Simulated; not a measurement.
## BeC2 (built on the sites of a database entry of BaC2), mode at q = (0, 0, 0.25) of 394.8i cm⁻¹, pattern of space group no. 63: energy from the parent against largest atomic shift, fitted and tested on a withheld row

System: BeC2 (built on the sites of a database entry of BaC2), mode at q = (0, 0, 0.25) of 394.8i cm⁻¹, pattern of space group no. 63, 4 Be and 8 C in the cell. Cell as run: a = 3.475, b = 3.475, c = 10.348 Å, angles 90.0, 90.0, 96.2°, 12 atoms. From the study “BeC2 (built on the sites of a database entry of BaC2): following an unstable mode”.

Method: DFT PBE+D4, scalar-relativistic, plane waves, PAW. Settings shared by all rows: cutoff 420 eV. Each path keeps the symmetry of its pattern, so a lower phase may lie along a pattern not tried. The starting cell was built on a prototype and not taken from a measurement, so the phase need not exist.

Computed values, one withheld:

| largest atomic shift (Å) | energy from the parent (meV/atom) |
| --- | --- |
| 0 | 0.00 |
| 0.04 | ? |
| 0.08 | -3.82 |
| 0.14 | -11.09 |
| 0.22 | -24.13 |
| 0.32 | -38.40 |
| 0.45 | -41.84 |
| 0.6 | 3.41 |

**Question.** Fit the rows given and predict the energy from the parent at largest atomic shift = 0.04 Å.

**Law.** Measured from the parent, where it is zero, the energy is expanded in even powers of the amplitude, as for a mode whose two signs are alike. In symbols, E = c2 u² + c4 u⁴ + c6 u⁶, with energy from the parent in meV/atom.

**Fit.** Least squares on 6 rows gives c2 = -591.568, c4 = 2209.62 and c6 = -1500.63.

| largest atomic shift (Å) | computed | fit | computed − fit |
| --- | --- | --- | --- |
| 0.08 | -3.82 | -3.696 | -0.124 |
| 0.14 | -11.09 | -10.757 | -0.333 |
| 0.22 | -24.13 | -23.626 | -0.504 |
| 0.32 | -38.40 | -39.018 | 0.618 |
| 0.45 | -41.84 | -41.645 | -0.195 |
| 0.6 | 3.41 | 3.389 | 0.021 |

The quadratic term is negative, so the parent is unstable along this mode; the fit's minimum lies at u = 0.4 Å, 44.2 meV/atom down.

**Prediction.** At largest atomic shift = 0.04 Å the law predicts -0.941 meV/atom. The computed value is -0.97 meV/atom, 0.029 below the prediction. The row lies between zero, where the law vanishes, and the first fitted row, so this is an interpolation. The miss is smaller than the rms residual of the fit, 0.365.

Measured cost of this study's runs, whether or not they are used above (PBE+D4, BeC2, cutoff 420 eV), all on 4 threads of Arm Neoverse V1, shared host:

| run | atoms | k-mesh | q-mesh | runs | wall time |
| --- | --- | --- | --- | --- | --- |
| SCF | 3 | 10×10×10 | – | 1 | 1.5 s |
| cell relaxation | 3 | 10×10×10 | – | 2 | 4 to 13 s each |
| cell relaxation | 3 | 12×12×12 | – | 1 | 6.8 s |
| DFPT phonons and Raman tensors | 3 | 12×12×12 | – | 1 | 67 s |
| DFPT phonons | 3 | 12×12×12 | 4×4×4 | 1 | 3.7 min |
| SCF | 6 | 8×8×6 | – | 8 | 1.4 to 1.5 s each |
| cell relaxation | 6 | 8×8×6 | – | 1 | 27 s |
| cell relaxation | 6 | 8×8×4 | – | 1 | 6.2 s |
| DFPT phonons and Raman tensors | 6 | 8×8×4 | – | 1 | 2.3 min |
| SCF | 12 | 8×8×4 | – | 9 | 4.1 to 13 s each |

[Hosts, paths, dates, database ids (printed as entryN), source tags and the programs' standing remarks are cut or masked in the printed files.]
